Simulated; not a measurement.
## 1T-PtS2 bilayer (AA) in a perpendicular field

Wanted: the out-of-plane response of the 1T-PtS2 bilayer (AA). A positive field points along +c.

Main program and level: unnamed code; plane-wave DFT, PBE-D3(BJ), built-in PAW.

### Step 1. The structure

The cell holds 6 atoms: 4 S and 2 Pt. Its edges and angles: a = 3.570 Å, b = 3.570 Å, c = 45.028 Å, α = 90.0°, β = 90.0°, γ = 120.0°. Regions: layer 1: 1T-PtS2, 3 atoms (2 S and 1 Pt); layer 2: 1T-PtS2, 3 atoms (2 S and 1 Pt). Vacuum lies along c.

### Step 2. Relaxing the slab

The starting cell is a guess, so the in-plane lattice and the atoms are relaxed first, with the slab cut off from its images along the normal.

File input.yaml:

```yaml
crystal:
  lattice:
    - [3.57, 0.0, 0.0]
    - [-1.785, 3.0917106915, 0.0]
    - [0.0, 0.0, 45.0281727883]
  atoms:
    - { symbol: S, position: [0.6666666667, 0.3333333333, 0.4219580503] }
    - { symbol: Pt, position: [0.0, 0.0, 0.4443227864] }
    - { symbol: S, position: [0.3333333333, 0.6666666667, 0.4666875224] }
    - { symbol: S, position: [0.6666666667, 0.3333333333, 0.5333124776] }
    - { symbol: Pt, position: [0.0, 0.0, 0.5556772136] }
    - { symbol: S, position: [0.3333333333, 0.6666666667, 0.5780419497] }
  periodic: [true, true, false]
kpoints:
  mp_grid: { grid: [12, 12, 1] }
hamiltonian:
  xc: pbe
  dispersion: d3bj
scf:
  occupations: { method: fermi_dirac, width: 0.05 }
  convergence: { dr2_threshold: 1.0e-09 }
relax:
  f_tol: 0.004
  max_steps: 90
  cell: {}
output:
  write_potential: true
  write_density: true
  volumetric_format: npy
```

Run with:

```sh
> dft run input.yaml --threads 4 --pin off --max-ram 6144MiB --backend cpu --events-out ev --progress --plain --runs-dir out
```

Numbers of over 12 decimals in the logs are rounded to 6 here.

The program printed:

```text
Warning: relax.cell: scf.convergence.dr2_threshold = 1e-9 eV is looser than the 2.06926043235e-10 eV advised for a relaxation that steers and ends on the stress (1e-10 eV for each atom of the cell: 6, times the square of relax.cell.stress_2d_tol = 0.05 N/m over 17.0 Å (the atoms' height at the walk's start and 5 Å past either face), 2.936e-2 GPa, over a crystal's default 0.05). What an SCF threshold leaves in a stress goes as its square root, and in the free energy as the threshold itself, and one threshold admits the most on a small cell: [figures from the program's tests cut] Set scf.convergence.dr2_threshold to 2.06926043235e-10 eV or tighter. [rest of the remark cut]
Engine: dft, x86_64-unknown-linux-gnu
Pseudopotentials: kind: paw
Pseudopotential: S, paw, valence charge 6, recommended cutoff 420 eV (normal), S.paw
Pseudopotential: Pt, paw, valence charge 18, recommended cutoff 420 eV (normal), Pt.paw
Functional definition: PBE
  parameter kappa = 0.804
  parameter beta = 0.066725
  exchange = pbe_x(kappa = kappa, mu = beta*pi^2/3)
  correlation = pbe_c(beta = beta)
Crystal: 6 atoms, lattice volume = 496.994 Å³
Basis set: ecut = 420 eV, 9541 PW (Γ), exchange–correlation on 48×48×640 points (8 copies of the dense FFT grid, shifted against one another)
Bands: 36, of which v1, the nominal top of the filled ones, is band 30 counted from 1 (29 counted from 0)
Symmetry: 12 space group operations
Space group: P-3m1 (ITA 164), of the structure as read, at distance tolerance 7.9e-5 Å
k-points: 19 of 144
Non-local potential: S, projectors of the file, l = 0: 2, l = 1: 2, l = 2: 2
Non-local potential: Pt, projectors of the file, l = 0: 3, l = 1: 2, l = 2: 2, l = 3: 1
PAW form: soft (Blöchl's): semilocal exchange-correlation on the pseudo side does not see the compensation charge
PAW one-centre angular grid: S, 110 points (default); XC on 64 Gauss nodes
PAW one-centre angular grid: Pt, 590 points (default); XC on 64 Gauss nodes
Initial density: superposition of atomic densities (neutral atoms: chi_scale 0, normalization atom), corrected by the library's trained network
Initial wavefunctions: pseudopotential atomic-orbital guess
Functional: x = pbe(κ = 0.804, μ = 0.219515), c = pbe(β = 0.066725)
SCF iter   1: F=—  HF=-28657.201654 eV  |F-HF|=—  |Δ(HF+E_count)|=         —  Δρ=2.17e-3  dr2=4.63e-2  ethr=1.77e-3  ⟨swp⟩=19.6  Hψ=5977  notcnv=0
preconditioner: auto → Resta (q_TF=auto, 1.918 Å⁻¹)  ε∞=2.4  [insulator: Δε(μ)=1.262 eV  Ē_g=9.336 eV  σ=0.050 eV  W_gap=1.00  n_scr=26 (ndim 8)  ℏωp=11.0 eV  f_vac=0.764  D(μ)=0.00/eV (n_scr^D=0)  ε∞_Penn≈2.4  vacuum switching on, ρ_ref=6.3e-3 e/Å³]
SCF iter   2: F=—  HF=-28657.191952 eV  |F-HF|=—  |Δ(HF+E_count)|=   9.70e-3  Δρ=1.15e-3  dr2=7.25e-3  ethr=7.72e-5  ⟨swp⟩=3.8  Hψ=1802  notcnv=0  defer=14
SCF iter   3: F=—  HF=-28657.191955 eV  |F-HF|=—  |Δ(HF+E_count)|=   2.66e-6  Δρ=5.43e-4  dr2=3.30e-3  ethr=1.21e-5  ⟨swp⟩=3.1  Hψ=1519  notcnv=0  defer=14
SCF iter   4: F=—  HF=-28657.191793 eV  |F-HF|=—  |Δ(HF+E_count)|=   1.61e-4  Δρ=2.27e-4  dr2=3.85e-4  ethr=5.50e-6  ⟨swp⟩=2.5  Hψ=1063  notcnv=0  defer=14
SCF iter   5: F=—  HF=-28657.191856 eV  |F-HF|=—  |Δ(HF+E_count)|=   6.28e-5  Δρ=1.28e-4  dr2=1.41e-4  ethr=6.42e-7  ⟨swp⟩=3.1  Hψ=1277  notcnv=0  defer=14
SCF iter   6: F=—  HF=-28657.191862 eV  |F-HF|=—  |Δ(HF+E_count)|=   5.67e-6  Δρ=3.43e-5  dr2=8.34e-6  ethr=2.34e-7  ⟨swp⟩=3.2  Hψ=1247  notcnv=0  defer=14
SCF iter   7: F=—  HF=-28657.191897 eV  |F-HF|=—  |Δ(HF+E_count)|=   3.53e-5  Δρ=7.72e-6  dr2=5.76e-7  ethr=1.39e-8  ⟨swp⟩=3.6  Hψ=1608  notcnv=0  defer=14
SCF iter   8: F=—  HF=-28657.192014 eV  |F-HF|=—  |Δ(HF+E_count)|=   1.17e-4  Δρ=2.52e-6  dr2=4.23e-8  ethr=9.61e-10  ⟨swp⟩=3.3  Hψ=1451  notcnv=0  defer=14
SCF iter   9: F=—  HF=-28657.192014 eV  |F-HF|=—  |Δ(HF+E_count)|=   2.21e-9  Δρ=4.88e-7  dr2=1.61e-9  ethr=7.05e-11  ⟨swp⟩=3.6  Hψ=1604  notcnv=0  defer=14
SCF iter  10: F=-28657.192014 eV  HF=-28657.192014 eV  |F-HF|=5.82e-11  |Δ(HF+E_count)|=  4.58e-10  Δρ=1.23e-7  dr2=5.83e-11  ethr=1.67e-12  ⟨swp⟩=12.9  Hψ=6196  notcnv=0
SCF 1 converged in 10 iterations: F = -28657.192014 eV  dr2 = 5.83e-11
  greatest PAW one-centre occupation: 1.000 electrons in one spin orbital (limit 2), on the Pt atom at site 4 (counted from 0), in its partial waves of l = 0
relax step   1: F+E_penalty+E_count = -28657.19201431 eV  Δ(F+E_penalty+E_count) = +0.000e0 eV  max|allowed force component| = 3.086e0 eV/Å  Δτ_max = 0.0000 Å  P = +19.442 N/m  Ω = 496.994 Å³  fix = [c, alpha, beta]  reactions: c +0.000 N/m  (10 SCF iters, accepted)
Crystal: 6 atoms, lattice volume = 500.470 Å³
Basis set: ecut = 420 eV, 9601 PW (Γ), exchange–correlation on 48×48×640 points (8 copies of the dense FFT grid, shifted against one another)
Initial density: handed on by an earlier stage of this run
Initial wavefunctions: those handed on with the density
iter 1 solved again at ethr=2.46e-4 eV; its pass at ethr=3.10e-3 eV (dr2=1.48e-1 eV) is discarded
SCF iter   1: F=—  HF=-28658.494764 eV  |F-HF|=—  |Δ(HF+E_count)|=         —  Δρ=7.74e-3  dr2=1.67e-1  ethr=2.46e-4  ⟨swp⟩=2.7  Hψ=5239  notcnv=0
eigensolver tolerance schedule calibrated: the retry pair's looser diagonalisation under-reported the residual by θ = 0.11 (0.10/decade); ethr = c·dr2/N_el runs at the constant in force after the calibration composes with the one it found (an armed cap, an earlier calibration), c = 9.4e-2
preconditioner: auto → Resta (q_TF=auto, 1.916 Å⁻¹)  ε∞=2.6  [insulator: Δε(μ)=0.850 eV  Ē_g=8.575 eV  σ=0.050 eV  W_gap=1.00  n_scr=26 (ndim 8)  ℏωp=11.0 eV  f_vac=0.757  D(μ)=0.00/eV (n_scr^D=0)  ε∞_Penn≈2.6  vacuum switching on, ρ_ref=5.3e-3 e/Å³]
SCF iter   2: F=—  HF=-28658.471317 eV  |F-HF|=—  |Δ(HF+E_count)|=   2.34e-2  Δρ=4.38e-3  dr2=7.16e-2  ethr=2.46e-4  ⟨swp⟩=2.8  Hψ=1185  notcnv=0
SCF iter   3: F=—  HF=-28658.467402 eV  |F-HF|=—  |Δ(HF+E_count)|=   3.91e-3  Δρ=2.26e-3  dr2=4.64e-2  ethr=1.12e-4  ⟨swp⟩=3.5  Hψ=1496  notcnv=0  defer=6
SCF iter   4: F=—  HF=-28658.464228 eV  |F-HF|=—  |Δ(HF+E_count)|=   3.17e-3  Δρ=9.10e-4  dr2=1.58e-2  ethr=7.26e-5  ⟨swp⟩=3.1  Hψ=1228  notcnv=0  defer=7
SCF iter   5: F=—  HF=-28658.462767 eV  |F-HF|=—  |Δ(HF+E_count)|=   1.46e-3  Δρ=3.56e-4  dr2=3.96e-4  ethr=2.47e-5  ⟨swp⟩=2.3  Hψ=1077  notcnv=0  defer=7
SCF iter   6: F=—  HF=-28658.462858 eV  |F-HF|=—  |Δ(HF+E_count)|=   9.06e-5  Δρ=1.40e-4  dr2=1.20e-4  ethr=6.19e-7  ⟨swp⟩=3.4  Hψ=1727  notcnv=0  defer=7
SCF iter   7: F=—  HF=-28658.462819 eV  |F-HF|=—  |Δ(HF+E_count)|=   3.82e-5  Δρ=5.95e-5  dr2=1.99e-5  ethr=1.88e-7  ⟨swp⟩=2.9  Hψ=1260  notcnv=0  defer=7
[...]
SCF iter   7: F=—  HF=-28658.503331 eV  |F-HF|=—  |Δ(HF+E_count)|=   4.45e-5  Δρ=3.93e-5  dr2=5.46e-6  ethr=2.58e-7  ⟨swp⟩=3.4  Hψ=1537  notcnv=0  defer=3
SCF iter   8: F=—  HF=-28658.503397 eV  |F-HF|=—  |Δ(HF+E_count)|=   6.66e-5  Δρ=1.37e-5  dr2=7.06e-7  ethr=9.11e-9  ⟨swp⟩=3.4  Hψ=1537  notcnv=0  defer=3
SCF iter   9: F=—  HF=-28658.503397 eV  |F-HF|=—  |Δ(HF+E_count)|=   2.28e-8  Δρ=2.82e-6  dr2=4.61e-8  ethr=1.18e-9  ⟨swp⟩=3.0  Hψ=1475  notcnv=0  defer=3
SCF iter  10: F=—  HF=-28658.503397 eV  |F-HF|=—  |Δ(HF+E_count)|=   1.06e-9  Δρ=4.04e-7  dr2=1.11e-9  ethr=7.69e-11  ⟨swp⟩=3.6  Hψ=1737  notcnv=0  defer=3
SCF iter  11: F=-28658.503397 eV  HF=-28658.503397 eV  |F-HF|=4.58e-10  |Δ(HF+E_count)|=  6.18e-10  Δρ=9.44e-8  dr2=4.87e-11  ethr=1.67e-12  ⟨swp⟩=12.2  Hψ=5842  notcnv=0
SCF 3 converged in 11 iterations: F = -28658.503397 eV  dr2 = 4.87e-11
relax step   3: F+E_penalty+E_count = -28658.50339740 eV  Δ(F+E_penalty+E_count) = -4.039e-2 eV  max|allowed force component| = 1.537e-1 eV/Å  Δτ_max = 0.1935 Å  P = +0.779 N/m  Ω = 491.467 Å³  energy of the carried Pulay correction = +3.028e-4 eV  fix = [c, alpha, beta]  reactions: c +0.000 N/m  (11 SCF iters, accepted)
[...]
relax step   4: F+E_penalty+E_count = -28658.50893751 eV  Δ(F+E_penalty+E_count) = -5.540e-3 eV  max|allowed force component| = 4.443e-2 eV/Å  Δτ_max = 0.0723 Å  P = +0.054 N/m  Ω = 494.108 Å³  energy of the carried Pulay correction = +1.577e-4 eV  fix = [c, alpha, beta]  reactions: c +0.000 N/m  (11 SCF iters, accepted)
[...]
relax step   5: F+E_penalty+E_count = -28658.50945758 eV  Δ(F+E_penalty+E_count) = -5.201e-4 eV  max|allowed force component| = 1.839e-2 eV/Å  Δτ_max = 0.0162 Å  P = +0.024 N/m  Ω = 494.127 Å³  energy of the carried Pulay correction = +1.566e-4 eV  fix = [c, alpha, beta]  reactions: c +0.000 N/m  (9 SCF iters, accepted)
[...]
relax step   6: F+E_penalty+E_count = -28658.50949497 eV  Δ(F+E_penalty+E_count) = -3.739e-5 eV  max|allowed force component| = 4.660e-4 eV/Å  Δτ_max = 0.0049 Å  P = -0.001 N/m  Ω = 494.249 Å³  energy of the carried Pulay correction = +1.499e-4 eV  fix = [c, alpha, beta]  reactions: c -0.000 N/m  (8 SCF iters, accepted)
Initial wavefunctions: pseudopotential atomic-orbital guess (no wavefunctions were taken with the density)
iter 1 solved again at ethr=9.76e-8 eV; its pass at ethr=3.10e-3 eV (dr2=5.86e-5 eV) is discarded
SCF iter   1: F=—  HF=-28658.509337 eV  |F-HF|=—  |Δ(HF+E_count)|=         —  Δρ=4.71e-6  dr2=1.92e-8  ethr=9.76e-8  ⟨swp⟩=6.5  Hψ=9040  notcnv=0
eigensolver tolerance schedule: the retry pair's looser diagonalisation over-reported the residual by 3054.00 of it (diagonalisation noise at 0.11 of the residual, at the tolerance the schedule requests for it); recorded, not acted on — ethr = c·dr2/N_el stays at c = 1.0e-1
preconditioner: auto → Resta (q_TF=auto, 1.920 Å⁻¹)  ε∞=2.7  [insulator: Δε(μ)=0.802 eV  Ē_g=8.543 eV  σ=0.050 eV  W_gap=1.00  n_scr=26 (ndim 8)  ℏωp=11.1 eV  f_vac=0.760  D(μ)=0.00/eV (n_scr^D=0)  ε∞_Penn≈2.7  vacuum switching on, ρ_ref=5.3e-3 e/Å³]
SCF iter   2: F=—  HF=-28658.509385 eV  |F-HF|=—  |Δ(HF+E_count)|=   4.81e-5  Δρ=2.28e-6  dr2=5.34e-9  ethr=3.20e-11  ⟨swp⟩=5.2  Hψ=2488  notcnv=0
SCF iter   3: F=—  HF=-28658.509385 eV  |F-HF|=—  |Δ(HF+E_count)|=   2.75e-9  Δρ=8.69e-7  dr2=1.09e-8  ethr=8.89e-12  ⟨swp⟩=2.8  Hψ=1371  notcnv=0
SCF iter   4: F=—  HF=-28658.509385 eV  |F-HF|=—  |Δ(HF+E_count)|=  5.57e-10  Δρ=3.17e-7  dr2=1.13e-9  ethr=8.89e-12  ⟨swp⟩=3.1  Hψ=1249  notcnv=0
SCF iter   5: F=-28658.509385 eV  HF=-28658.509385 eV  |F-HF|=5.09e-11  |Δ(HF+E_count)|=  1.53e-10  Δρ=1.00e-7  dr2=5.56e-11  ethr=1.67e-12  ⟨swp⟩=15.6  Hψ=5633  notcnv=0
SCF 7 converged in 5 iterations: F = -28658.509385 eV  dr2 = 5.56e-11
relax step   7: F+E_penalty+E_count = -28658.50938549 eV  Δ(F+E_penalty+E_count) = +1.095e-4 eV  max|allowed force component| = 4.697e-4 eV/Å  Δτ_max = 0.0000 Å  P = -0.009 N/m  Ω = 494.249 Å³  fix = [c, alpha, beta]  reactions: c -0.000 N/m  stress off target by 8.73e-3 N/m on what of the cell is left free  SCF on the basis re-selected at this cell (its energy is not comparable with the rows above)  (5 SCF iters)
basis re-selected at this cell: Δ(F+E_penalty+E_count) = +1.095e-4 eV, ΔP = -0.008 N/m vs the last step (what re-selecting the basis moved, of the pressure what is left beyond the Pulay correction that the steps carried, after the strain that the cell walked since its last selection, with what the two solves' SCF thresholds leave and, on support functions, any second-order correction that the steps lacked; it is no m [...]
WARN: The output density's exchange-correlation potential varies sharply where the density is thin. Do not read a vacuum level from v_tot or v_xc, or from such a field of the output density. On a cell that repeats whose density bears no net charge and no dipole along the vacuum's axis use v_es (v_loc + v_h of the components); under efield.dipole_correction with no amplitude use v_es + v_field, which holds any externa [...]
SCF converged after 5 iterations
Free energy (F): -28658.509385 eV
Harris-Foulkes:  -28658.509385 eV  (|F-HF|=5.09e-11)
Internal energy: -28658.509340 eV  (E = F + TS)
E sigma→0 (E₀):  -28658.509363 eV
Entropy (-TS):   -0.000045 eV (-0.008 meV/atom)
Fermi energy:    -5.135513 eV
--- Per-component energies (eV) ---
  E_band       = -1619.839536
  E_kinetic    = 1700.492264
  E_local      = -252544.410646  (includes V_loc(G=0)·N_el)
  E_nonlocal   = 510.493267
  E_hartree    = 125132.216388
  E_xc         = -911.975890
  E_vxc        = -955.497997  (∫ρ·V_xc dr)
  E_paw        = -21307.749287  (= ΣΔE_a)
  E_vpaw       = -595.351415  (= ΣTr[D̂ρ^β])
  E_aug_tail   = 0.000378  (compensation charges beyond the density's cutoff)
  E_ewald      = 118764.556513
  E_disp       = -2.132327  (pairwise vdW)
  E_smearing   = -0.000045  (= −TS)
  E_closure    = -0.000000  (closes the sum)
  Σ components = -28658.509385   (vs F -28658.509385, Δ=0.00e0)
--- Forces (eV/Å), atoms counted from 1 ---
  atom   1  S     -0.00000000     0.00000000     0.00042776
  atom   2  Pt     0.00000000    -0.00000000     0.00046972
  atom   3  S      0.00000000     0.00000000     0.00034147
  atom   4  S     -0.00000000     0.00000000    -0.00034147
  atom   5  Pt     0.00000000     0.00000000    -0.00046972
  atom   6  S      0.00000000    -0.00000000    -0.00042776
  max |Σ_I F_I| component: 1.27e-17 eV/Å
--- 2D stress c σ (N/m, compression-positive) ---
       -0.008728       0.000000       0.000000
       -0.000000      -0.008728      -0.000000
        0.000000      -0.000000      -0.000000
  P = ½ c Tr σ = -0.0087 N/m
--- Band table (eV; the first three rows and the last of 19) ---
  k-point 0: bands = [... 26 lower, -6.8605, -6.6234, -6.6234, -5.7779, -3.4551, -3.4551, -2.9762, -2.9762, ... 2 higher]
  k-point 1: bands = [... 26 lower, -6.7483, -6.5795, -6.5285, -5.5557, -3.8276, -3.5886, -3.3923, -3.0698, ... 2 higher]
  k-point 2: bands = [... 26 lower, -6.6797, -6.5449, -6.4804, -5.6937, -4.2213, -4.0871, -3.8274, -3.2577, ... 2 higher]
  k-point 18: bands = [... 26 lower, -7.3542, -7.3542, -6.9876, -6.9876, -4.5550, -4.5550, -3.6397, -3.6397, ... 2 higher]
  the weakly bound empty levels are not read free of the cell's end (no_gap_told)
--- Relaxed structure (6 steps of the walk, 6 accepted, 1 SCFs on fresh bases) ---
  F+E_penalty+E_count = -28658.50938549 eV   max|allowed force component| = 4.697e-4 eV/Å   (the final SCF, on the basis selected at the relaxed cell)
  cell:  # Å, volume = 494.2492 Å³
    - [3.560127, 0, 0]
    - [-1.780064, 3.083160, 0]
    - [0, 0, 45.0281727883]
  atoms:
    - { symbol: S, position: [0.666667, 0.333333, 0.419724] }
    - { symbol: Pt, position: [0, 0, 0.447298] }
    - { symbol: S, position: [0.333333, 0.666667, 0.474167] }
    - { symbol: S, position: [0.666667, 0.333333, 0.525833] }
    - { symbol: Pt, position: [0, 0, 0.552702] }
    - { symbol: S, position: [0.333333, 0.666667, 0.580276] }
```

Run time: 39 s. Hardware: 4 threads of Intel Xeon Platinum 8488C (Sapphire Rapids), shared host; peak memory 1.1 GiB; 2.5 min of CPU time.

Step by step:

```tsv
step	energy less that of the first step (eV)	largest force component (eV/Å)	volume (Å³)
1	0.0000	3.0862	496.99
2	-1.2710	0.4155	500.47
3	-1.3114	0.1537	491.47
4	-1.3169	0.0444	494.11
5	-1.3174	0.0184	494.13
6	-1.3175	0.0005	494.25
7*	-1.3174	0.0005	494.25
```

Relaxation steps marked * repeat the geometry before them on a plane-wave basis chosen anew for their cell, so energy and pressure can jump there.

Forces are held to the 12 operations that the run works with; a distortion that breaks them can't arise in this run.

```tsv
cell as run	before	after	change
a (Å)	3.570	3.560	-0.3 %
b (Å)	3.570	3.560	-0.3 %
```

The atoms that moved most (Å, along periodic axes as changes of fractional coordinates times the final cell, across vacuum about the mean position):

```tsv
atom	dx	dy	dz	length
S4	0.000	0.000	-0.337	0.337
S3	0.000	0.000	0.337	0.337
Pt2	0.000	0.000	0.134	0.134
Pt5	0.000	0.000	-0.134	0.134
S1	0.000	0.000	-0.101	0.101
S6	0.000	0.000	0.101	0.101
```

The relaxed structure:

```xyz
6
Lattice="3.5601 0.0000 0.0000 -1.7801 3.0832 0.0000 0.0000 0.0000 45.0282" Properties=species:S:1:pos:R:3
S     1.7801    1.0277   18.8994
Pt    0.0000    0.0000   20.1410
S     0.0000    2.0554   21.3509
S     1.7801    1.0277   23.6773
Pt    0.0000    0.0000   24.8872
S     0.0000    2.0554   26.1288
```

The lattice constant a goes from 3.570 to 3.560 Å.

(Continued in part 2 of 3.)

[Logs are printed without paths, hosts, clocks, repeated set-up lines and the standing remarks that a program may print on its own settings, such as how far it seeks lower states.]

[Hosts, paths, dates, database ids (printed as entryN), source tags and the programs' standing remarks are cut or masked in the printed files.]

[Maps of the electrostatic potential energy from the program leave out the sawtooth potential of an applied field or a dipole correction, so their vacuum need not be flat; planar profiles and work functions include it.]
